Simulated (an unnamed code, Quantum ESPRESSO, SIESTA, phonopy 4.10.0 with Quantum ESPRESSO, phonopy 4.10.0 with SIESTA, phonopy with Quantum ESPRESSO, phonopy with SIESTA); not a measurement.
# K3HSe (Pm-3m): modes at Γ in several programs

Is this structure of K3HSe (Pm-3m) stable at the zone centre, and do the programs agree?

Main program and level: Quantum ESPRESSO 7.5; DFT LDA, plane waves, GBRV ultrasoft pseudopotentials (first level).

Report form: the programs' logs are mostly left out.

The structure was built from a prototype and need not be the compound's stable phase.

### 1. Starting point

Symmetry: Pm-3m, No. 221, cubic system. Conventional cell: a = 6.384 Å, b = 6.384 Å, c = 6.384 Å, α = 90.00°, β = 90.00°, γ = 90.00°. H has 12 K at 4.51 Å nearest. Se has 6 K at 3.19 Å nearest. K has 2 Se at 3.19 Å nearest. Farther neighbours and most contacts between anions are not listed.

Structure file:

```cif
data_structure
_symmetry_space_group_name_H-M 'Pm-3m'
_symmetry_Int_Tables_number 221
_cell_length_a 6.3840
_cell_length_b 6.3840
_cell_length_c 6.3840
_cell_angle_alpha 90.000
_cell_angle_beta 90.000
_cell_angle_gamma 90.000
_cell_volume 260.18
loop_
_atom_site_label
_atom_site_type_symbol
_atom_site_symmetry_multiplicity
_atom_site_Wyckoff_symbol
_atom_site_fract_x
_atom_site_fract_y
_atom_site_fract_z
_atom_site_occupancy
H1 H 1 a 0.00000 0.00000 0.00000 1
Se1 Se 1 b 0.50000 0.50000 0.50000 1
K1 K 3 c 0.50000 0.50000 0.00000 1
```

### 2. A first look

A cheap run with smearing and empty bands tells whether the crystal has a gap, which sets the smearing width and the k meshes later on.

This step: DFT LDA, scalar-relativistic, plane waves, PAW; PAW set soft_1 (unnamed code).

File input.yaml:

```yaml
crystal:
  lattice:
    - [6.384, 0.0, 0.0]
    - [0.0, 6.384, 0.0]
    - [0.0, 0.0, 6.384]
  atoms:
    - { symbol: H, position: [0.0, 0.0, 0.0] }
    - { symbol: Se, position: [0.5, 0.5, 0.5] }
    - { symbol: K, position: [0.5, 0.5, 0.0] }
    - { symbol: K, position: [0.5, 0.0, 0.5] }
    - { symbol: K, position: [0.0, 0.5, 0.5] }
kpoints:
  mp_grid: { grid: [4, 4, 4] }
hamiltonian:
  xc: lda
  pseudopotentials: { kind: paw, paw: { folder: soft_1 }, xc_functional: pbe }
scf:
  occupations: { method: gaussian, width: 0.1 }
output:
  forces: true
  stress: true
  eigenvalues: true
```

The run is started by

```console
$ dft run input.yaml --threads 2 --pin off --max-ram 5120MiB --backend cpu --events-out ev --progress --plain --runs-dir out
```

Wall time 3 s (2 threads of Intel Xeon at 2.60GHz (Ice Lake), shared host); peak memory 0.5 GiB.

Numbers from this step:

* pressure: -1.504 GPa
* gap on the k-mesh: 1.594 eV
* volume per atom: 52.04 Å³

A gap of 1.6 eV opens on this mesh, so the crystal is taken as an insulator; the start stands at -1.5 GPa.

### 3. The level's own cell, Quantum ESPRESSO LDA

A level has its own equilibrium cell, which is sought here; levels that aren't relaxed below take the first one's cell. Plane waves with GBRV ultrasoft potentials: the basis doesn't move with the atoms and converges with the cutoff.

This step: DFT LDA, plane waves, GBRV ultrasoft pseudopotentials (Quantum ESPRESSO 7.5).

File relax.py:

```python
import os
import numpy as np
from ase.io import read, write
from ase.calculators.espresso import Espresso, EspressoProfile
from ase.constraints import FixSymmetry
from ase.optimize import BFGS
from ase.filters import FrechetCellFilter

def calculator(label):
    return Espresso(profile=EspressoProfile(command='mpirun -n 2 pw.x -nk 2', pseudo_dir=os.path.abspath('pseudo')), directory=label,
                    pseudopotentials={'H': 'H.upf', 'Se': 'Se.upf', 'K': 'K.upf'}, kpts=(4, 4, 4),
                    input_data=dict(ecutwfc=54.0, ecutrho=324.0, occupations='smearing', smearing='gaussian', degauss=0.002, conv_thr=1e-10,
                                    mixing_beta=0.7, electron_maxstep=200, tprnfor=True, tstress=True))

atoms = read('POSCAR')
atoms.set_constraint(FixSymmetry(atoms, symprec=1e-3))
atoms.calc = calculator('relax')
opt = BFGS(FrechetCellFilter(atoms), trajectory='relax.traj')
if not opt.run(fmax=0.002, steps=80):
    raise RuntimeError('relaxation not converged')
print('cell', atoms.cell.cellpar().round(4), 'volume per atom', round(atoms.get_volume() / len(atoms), 4))
```

File POSCAR:

```
H  Se K 
 1.0000000000000000
     6.3840000000000003    0.0000000000000000    0.0000000000000000
     0.0000000000000000    6.3840000000000003    0.0000000000000000
     0.0000000000000000    0.0000000000000000    6.3840000000000003
 H   Se  K  
   1   1   3
Direct
  0.0000000000000000  0.0000000000000000  0.0000000000000000
  0.5000000000000000  0.5000000000000000  0.5000000000000000
  0.5000000000000000  0.5000000000000000  0.0000000000000000
  0.5000000000000000  0.0000000000000000  0.5000000000000000
  0.0000000000000000  0.5000000000000000  0.5000000000000000
```

The run is started by

```console
$ python relax.py
```

Step by step:

| step | energy less that of the first step (eV) | volume (Å³) |
| --- | --- | --- |
| 1 | 0.0000 | 260.18 |
| 2 | -0.0103 | 259.08 |
| 3 | -0.2082 | 229.79 |
| 4 | -0.2279 | 215.38 |
| 5 | -0.2297 | 218.23 |
| 6 | -0.2296 | 218.06 |

| conventional cell, symmetrised | before | after | change |
| --- | --- | --- | --- |
| a (Å) | 6.384 | 6.019 | -5.7 % |
| b (Å) | 6.384 | 6.019 | -5.7 % |
| c (Å) | 6.384 | 6.019 | -5.7 % |
| volume (Å³/atom) | 52.04 | 43.61 | -16.2 % |

Final coordinates:

```cif
data_structure
_symmetry_space_group_name_H-M 'P 1'
_symmetry_Int_Tables_number 1
_cell_length_a 6.0190
_cell_length_b 6.0190
_cell_length_c 6.0190
_cell_angle_alpha 90.000
_cell_angle_beta 90.000
_cell_angle_gamma 90.000
_cell_volume 218.06
loop_
_atom_site_label
_atom_site_type_symbol
_atom_site_fract_x
_atom_site_fract_y
_atom_site_fract_z
_atom_site_occupancy
H1 H 0.00000 0.00000 0.00000 1
Se2 Se 0.50000 0.50000 0.50000 1
K3 K 0.50000 0.50000 0.00000 1
K4 K 0.50000 0.00000 0.50000 1
K5 K 0.00000 0.50000 0.50000 1
```

Numbers from this step:

```
volume per atom : 43.61 Å³
```

The cutoff is raised for this step, since the stress converges more slowly than the forces and a low one would shrink the cell.

### 4. Forces on displaced atoms, Quantum ESPRESSO LDA (own cell)

At the zone centre all cells move alike, so single atoms of the unit cell are moved, by 0.01 Å along the few directions that symmetry leaves unlike.

File forces.py:

```python
import os
import numpy as np
from ase.io import read, write
from ase.calculators.espresso import Espresso, EspressoProfile
from glob import glob

def calculator(label):
    return Espresso(profile=EspressoProfile(command='mpirun -n 2 pw.x -nk 2', pseudo_dir=os.path.abspath('pseudo')), directory=label,
                    pseudopotentials={'H': 'H.upf', 'Se': 'Se.upf', 'K': 'K.upf'}, kpts=(4, 4, 4),
                    input_data=dict(ecutwfc=40.0, ecutrho=240.0, occupations='smearing', smearing='gaussian', degauss=0.002, conv_thr=1e-10,
                                    mixing_beta=0.7, electron_maxstep=200, tprnfor=True, tstress=False))

forces = []
for name in sorted(glob('POSCAR-*')):
    atoms = read(name, format='vasp')
    atoms.calc = calculator(name.replace('POSCAR', 'disp'))
    forces.append(atoms.get_forces())
    print(name, 'energy', round(atoms.get_potential_energy(), 6), 'eV  largest force', round(float(abs(forces[-1]).max()), 5), 'eV/A', flush=True)
np.save('forces.npy', np.array(forces))
```

File POSCAR:

```
H  Se K 
 1.0000000000000000
     6.0190403999999980    0.0000000000000000    0.0000000000000000
     0.0000000000000000    6.0190403999999980    0.0000000000000000
     0.0000000000000000    0.0000000000000000    6.0190403999999980
 H   Se  K  
   1   1   3
Direct
  0.0000000000000000  0.0000000000000000  0.0000000000000000
  0.5000000000000000  0.5000000000000000  0.5000000000000000
  0.5000000000000000  0.5000000000000000  0.0000000000000000
  0.5000000000000000  0.0000000000000000  0.5000000000000000
  0.0000000000000000  0.5000000000000000  0.5000000000000000
```

File displace.py:

```python
import phonopy
from phonopy.interface.calculator import read_crystal_structure, write_supercells_with_displacements

cell, info = read_crystal_structure('POSCAR', interface_mode='vasp')
ph = phonopy.Phonopy(cell, supercell_matrix=[1, 1, 1], primitive_matrix='P')
ph.generate_displacements(distance=0.01)
write_supercells_with_displacements('vasp', ph.supercell, ph.supercells_with_displacements)
ph.save('phonopy_disp.yaml')
print(len(ph.supercells_with_displacements), 'displaced supercells of', len(ph.supercell), 'atoms')
```

The run is started by

```console
$ python displace.py
$ python forces.py
```

The largest force components lie between 0.0034 and 0.040 eV/Å; forces this small want a tight SCF. The forces are taken at 40 Ry, well under the cutoff of the relaxation, so they carry a larger basis error.

### 5. Force constants by phonopy, Quantum ESPRESSO LDA (own cell)

Forces over shifts give the constants, symmetry fills in the rest, and the drift of the forces is removed so that the acoustic modes vanish at Γ.

File phonons.py:

```python
import numpy as np
import phonopy

ph = phonopy.load('phonopy_disp.yaml', produce_fc=False, is_nac=False)
f = np.load('forces.npy')
ph.forces = f - f.mean(axis=1, keepdims=True)
ph.produce_force_constants()
ph.symmetrize_force_constants()
ph.run_qpoints([[0, 0, 0]])
print('THz', np.round(ph.qpoints.frequencies[0], 3))
ph.set_irreps([0, 0, 0], degeneracy_tolerance=0.05)
ph.show_irreps()
```

The run is started by

```console
$ python phonons.py
```

Numbers from this step:

```yaml
highest_optical_zone_centre_mode_no_lo_to_term: 212.2 cm⁻¹
lowest_optical_zone_centre_mode: -257.9 cm⁻¹
```

No LO-TO term; unit eigenvectors of the mass-weighted matrix. Modes at Γ, with each element's share of the kinetic energy (negative means imaginary):

| mode | frequency (cm⁻¹) | symmetry | H % | Se % | K % |
| --- | --- | --- | --- | --- | --- |
| 1 | -257.9 | T1u | 90 | 1 | 9 |
| 2 | -257.9 | T1u | 90 | 1 | 9 |
| 3 | -257.9 | T1u | 90 | 1 | 9 |
| 4 | -35.3 | T2u | 0 | 0 | 100 |
| 5 | -35.3 | T2u | 0 | 0 | 100 |
| 6 | -35.3 | T2u | 0 | 0 | 100 |
| 7 | 0.0 | T1u | 1 | 40 | 59 |
| 8 | 0.0 | T1u | 1 | 40 | 59 |
| 9 | 0.0 | T1u | 1 | 40 | 59 |
| 10 | 101.6 | T1u | 10 | 33 | 57 |
| 11 | 101.6 | T1u | 10 | 33 | 57 |
| 12 | 101.6 | T1u | 10 | 33 | 57 |
| 13 | 212.2 | T1u | 0 | 25 | 74 |
| 14 | 212.2 | T1u | 0 | 25 | 74 |
| 15 | 212.2 | T1u | 0 | 25 | 74 |

Displacements in mode 1 (-257.9 cm⁻¹), the largest set to 1:
```
H1   0.00  1.00 -0.27
Se2  0.00  0.01  0.00
K3   0.00 -0.03  0.00
K4   0.00  0.02  0.01
K5   0.00 -0.03  0.01
```

Displacements in mode 11 (101.6 cm⁻¹), the largest set to 1:
```
H1   0.15 -1.00  0.22
Se2 -0.03  0.21 -0.05
K3   0.04 -0.26 -0.03
K4   0.04  0.12  0.06
K5  -0.02 -0.26  0.06
```

The lowest optical mode at Γ is imaginary, 258i cm⁻¹.

### 6. Forces on displaced atoms, SIESTA LDA DZP

Strictly confined atomic orbitals (DZP) keep the basis small; forces then carry an error of the basis and a ripple from the real-space grid.

This step: DFT LDA, numerical atomic orbitals (DZP), PseudoDojo norm-conserving pseudopotentials converted to PSML (SIESTA 5.4.2).

File forces.py:

```python
import os
import numpy as np
from ase.io import read, write
from ase.units import Rydberg
from ase.calculators.siesta import Siesta
from ase.calculators.siesta.parameters import Species
from glob import glob

def calculator(label):
    return Siesta(label='siesta', directory=label, command='mpirun -n 2 siesta < PREFIX.fdf > PREFIX.out', xc='PW92', basis_set='DZP',
                  energy_shift=0.005 * Rydberg, mesh_cutoff=800 * Rydberg, spin='non-polarized', pseudo_path=os.path.abspath('pseudo'), symlink_pseudos=True,
                  species=[Species(symbol=e, basis_set='DZP', pseudopotential=e + '.psml') for e in ['H', 'Se', 'K']],
                  fdf_arguments={'kgrid.MonkhorstPack': ['4 0 0 0.0', '0 4 0 0.0', '0 0 4 0.0'], 'SCF.DM.Tolerance': 1e-6, 'MaxSCFIterations': 200, 'SCF.MustConverge': True,
                                 'ElectronicTemperature': '0.01 eV', 'SCF.Mixer.Weight': 0.2, 'SCF.Mixer.History': 8, 'Diag.ParallelOverK': True,
                                 'Grid.CellSampling': ['0.5 0.5 0.0', '0.5 0.0 0.5', '0.0 0.5 0.5']})

forces = []
for name in sorted(glob('POSCAR-*')):
    atoms = read(name, format='vasp')
    atoms.calc = calculator(name.replace('POSCAR', 'disp'))
    forces.append(atoms.get_forces())
    print(name, 'energy', round(atoms.get_potential_energy(), 6), 'eV  largest force', round(float(abs(forces[-1]).max()), 5), 'eV/A', flush=True)
np.save('forces.npy', np.array(forces))
```

POSCAR is that of step 4.

displace.py is that of step 4.

The run is started by

```console
$ python displace.py
$ python forces.py
```

Worked out from the results:

```
net force left over, by displaced cell : 0, 1.00e-4, 3.00e-5 eV/Å
```

The largest force components lie between 0.0036 and 0.057 eV/Å; forces this small want a tight SCF.

### 7. From forces to phonons, SIESTA LDA DZP

phonons.py is that of step 5.

The run is started by

```console
$ python phonons.py
```

Numbers from this step:

```
highest optical zone-centre mode (no LO-TO term) : 250.8 cm⁻¹
lowest optical zone-centre mode                  : -246.5 cm⁻¹
```

No LO-TO term; unit eigenvectors of the mass-weighted matrix. The modes at Γ (shares of kinetic energy by element, %) (negative means imaginary):

| mode | frequency (cm⁻¹) | symmetry | H % | Se % | K % |
| --- | --- | --- | --- | --- | --- |
| 1 | -246.5 | T1u | 86 | 2 | 12 |
| 2 | -246.5 | T1u | 86 | 2 | 12 |
| 3 | -246.5 | T1u | 86 | 2 | 12 |
| 4 | -73.9 | T2u | 0 | 0 | 100 |
| 5 | -73.9 | T2u | 0 | 0 | 100 |
| 6 | -73.9 | T2u | 0 | 0 | 100 |
| 7 | 0.0 | T1u | 1 | 40 | 59 |
| 8 | 0.0 | T1u | 1 | 40 | 59 |
| 9 | 0.0 | T1u | 1 | 40 | 59 |
| 10 | 110.4 | T1u | 14 | 30 | 57 |
| 11 | 110.4 | T1u | 14 | 30 | 57 |
| 12 | 110.4 | T1u | 14 | 30 | 57 |
| 13 | 250.8 | T1u | 0 | 28 | 72 |
| 14 | 250.8 | T1u | 0 | 28 | 72 |
| 15 | 250.8 | T1u | 0 | 28 | 72 |

Displacements in mode 1 (-246.5 cm⁻¹), the largest set to 1:
```
H1   0.00 -0.30  1.00
Se2  0.00 -0.01  0.02
K3   0.00  0.01  0.02
K4   0.00 -0.01 -0.04
K5   0.00  0.01 -0.04
```

Displacements in mode 14 (250.8 cm⁻¹), the largest set to 1:
```
H1   0.00 -0.17 -0.04
Se2 -0.01 -0.44 -0.09
K3   0.00 -0.05  0.21
K4   0.00  1.00 -0.01
K5   0.01 -0.05 -0.01
```

The highest optical mode goes from 212 cm⁻¹ in the first level to 251 cm⁻¹ in the same cell.

### 8. The two compared: Quantum ESPRESSO LDA GBRV ultrasoft 40 (own cell) and SIESTA LDA DZP

Both runs label their modes, so like is set beside like.

Numbers from this step:

| Quantity | Value |
| --- | --- |
| root-mean-square difference | 28.24 cm⁻¹ |
| largest difference | 38.61 cm⁻¹ |

Optical modes, paired by symmetry label. Frequencies side by side, by row:

| q (reciprocal lattice) | mode | Quantum ESPRESSO LDA GBRV ultrasoft 40 (own cell) (cm⁻¹) | SIESTA LDA DZP (cm⁻¹) |
| --- | --- | --- | --- |
| 0 0 0 | 1 | -257.9 | -246.5 |
| 0 0 0 | 2 | -257.9 | -246.5 |
| 0 0 0 | 3 | -257.9 | -246.5 |
| 0 0 0 | 4 | -35.26 | -73.86 |
| 0 0 0 | 5 | -35.26 | -73.86 |
| 0 0 0 | 6 | -35.26 | -73.86 |
| 0 0 0 | 10 | 101.6 | 110.4 |
| 0 0 0 | 11 | 101.6 | 110.4 |
| 0 0 0 | 12 | 101.6 | 110.4 |
| 0 0 0 | 13 | 212.2 | 250.8 |
| 0 0 0 | 14 | 212.2 | 250.8 |
| 0 0 0 | 15 | 212.2 | 250.8 |

The largest difference on the solved modes is 38.6 cm⁻¹, 15 % of the first level's largest frequency in size, on a mode that goes from 212 to 251 cm⁻¹.

### 9. All levels side by side

Results are set side by side.

Optical modes at the zone centre, no LO-TO term. Levels:

| level | volume (Å³/atom) | highest (cm⁻¹) | median (cm⁻¹) | lowest optical (cm⁻¹) | imaginary modes |
| --- | --- | --- | --- | --- | --- |
| Quantum ESPRESSO LDA GBRV ultrasoft 40 (own cell) | 43.61 | 212.2 | 33.2 | -257.9 | 6 |
| SIESTA LDA DZP | 43.61 | 250.8 | 18.3 | -246.5 | 6 |

The highest mode spans 212.2 to 250.8 cm⁻¹ over the rows.

### 10. Results

```
space group after relaxation                                                       : Pm-3m
highest and lowest optical mode, Quantum ESPRESSO LDA GBRV ultrasoft 40 (own cell) : 212 and -258 cm⁻¹
highest and lowest optical mode, SIESTA LDA DZP                                    : 251 and -246 cm⁻¹
highest optical zone-centre mode (no LO-TO term) (first level)                     : 212.2 cm⁻¹
```

**Reading.** With Quantum ESPRESSO LDA the optical modes of K3HSe at the zone centre run from 258i to 212 cm⁻¹, so the structure is a saddle point at this level. Without the LO-TO term the highest polar mode is the transverse one. In the first level's cell, SIESTA LDA DZP misses Quantum ESPRESSO LDA GBRV ultrasoft 40 by 11 % of its largest frequency in size (root mean square). Imaginary modes count as negative numbers here; near zero a small change of the force constants moves a frequency far, so these shares overstate differences in soft modes and another measure could rank the levels otherwise. Every level has imaginary modes at the zone centre, so this structure is a saddle point. No LO-TO term was added to the displaced-cell results, so polar modes near Γ lack their splitting. These are harmonic frequencies at zero temperature: anharmonic shifts and linewidths and thermal expansion are left out. The unnamed code's run uses PAW files made for PBE under another functional. The structure is a hypothetical one, built on a prototype.

[Host names and launcher messages were left out of these logs when they were recorded.]

[Logs are printed without paths, hosts, clocks, repeated set-up lines and the standing remarks that a program may print on its own settings, such as how far it seeks lower states.]

[Hosts, paths, dates, database ids (printed as entryN), source tags and the programs' standing remarks are cut or masked in the printed files.]
